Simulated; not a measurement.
# CsBr (model cell, started as zinc blende): heat capacity C_V against temperature, fitted and tested on a withheld row

System: CsBr (model cell, started as zinc blende), 1 Cs and 1 Br in the cell, space group F-43m. Cell as run: a = 5.669, b = 5.669, c = 5.669 Å, angles 60.0, 60.0, 60.0°, 2 atoms. From the study “Lattice dynamics of CsBr (model cell, started as zinc blende)”.

Method: DFT PBEsol, scalar-relativistic, plane waves, PAW. Settings shared by all rows: cutoff 420 eV, 6×6×6 k-mesh, 2×2×2 q-mesh, fixed occupations. The program's warnings: phonon interpolation lacks quadrupole term. Without the field, the optical modes at Γ form one degenerate level at 80 cm⁻¹. With the macroscopic field of the longitudinal modes the top of the zone-centre spectrum lies at 105 cm⁻¹, against 80 cm⁻¹ without it. Spin-orbit coupling is left out, which can matter for the heavy elements here. The starting cell was built on a prototype and not taken from a measurement, so the phase need not exist. These are harmonic frequencies at zero temperature: anharmonic shifts, linewidths and thermal expansion are left out.

Harmonic thermodynamic functions per atom, from the density of states. Interpolated from a 2×2×2 q mesh.

The table, with one value held back:

```tsv
temperature (K)	heat capacity C_V (J/mol-atom/K)
0	0.00
50	19.64
100	23.37
200	?
300	24.76
400	24.84
500	24.87
600	24.89
700	24.90
800	24.91
900	24.92
1000	24.92
```

**Question.** Choose a law, fit it, and give the withheld heat capacity C_V (temperature = 200 K).

**Law.** At high temperature the harmonic heat capacity approaches 3R as C_V = 3R (1 − Θ²/20T² + b/T⁴), a parabola in 1/T², with Θ the second-moment Debye temperature. Only rows above 0.85 × 3R are used. In symbols, C_V = c0 + c1 w + c2 w², w = 10⁴/T², with heat capacity C_V in J/mol-atom/K.

**Fit.** Least squares on 9 rows gives c0 = 24.9352, c1 = -1.574 and c2 = 0.0088309.

```tsv
temperature (K)	w	computed	fit	computed − fit
100	1	23.37	23.370	0.000
300	0.11111	24.76	24.760	0.000
400	0.0625	24.84	24.837	0.003
500	0.04	24.87	24.872	-0.002
600	0.027778	24.89	24.891	-0.001
700	0.020408	24.90	24.903	-0.003
800	0.015625	24.91	24.911	-0.001
900	0.012346	24.92	24.916	0.004
1000	0.01	24.92	24.919	0.001
```

The intercept, 24.94, stands against 3R = 24.94 J/(mol K). From the linear term, Θ = √(−20 × 10⁴ c1 / c0) = 112 K.

**Prediction.** At temperature = 200 K, w = 0.25, so the law predicts 24.542 J/mol-atom/K. The computed value is 24.53 J/mol-atom/K, 0.012 below the prediction (under 0.1 % of it). The row lies between fitted rows, so this is an interpolation. The miss is 5.5 times the rms residual of the fit, 0.002.

Cost of the run (DFPT phonons, PBEsol, CsBr, 2 atoms, k-mesh 6×6×6, cutoff 420 eV, q-mesh 2×2×2): 15 s of wall time on 4 threads of Arm Neoverse V2, shared host.

[Logs are printed without paths, hosts, clocks, repeated set-up lines and the standing remarks that a program may print on its own settings, such as how far it seeks lower states.]

[Hosts, paths, dates, database ids (printed as entryN), source tags and the programs' standing remarks are cut or masked in the printed files.]
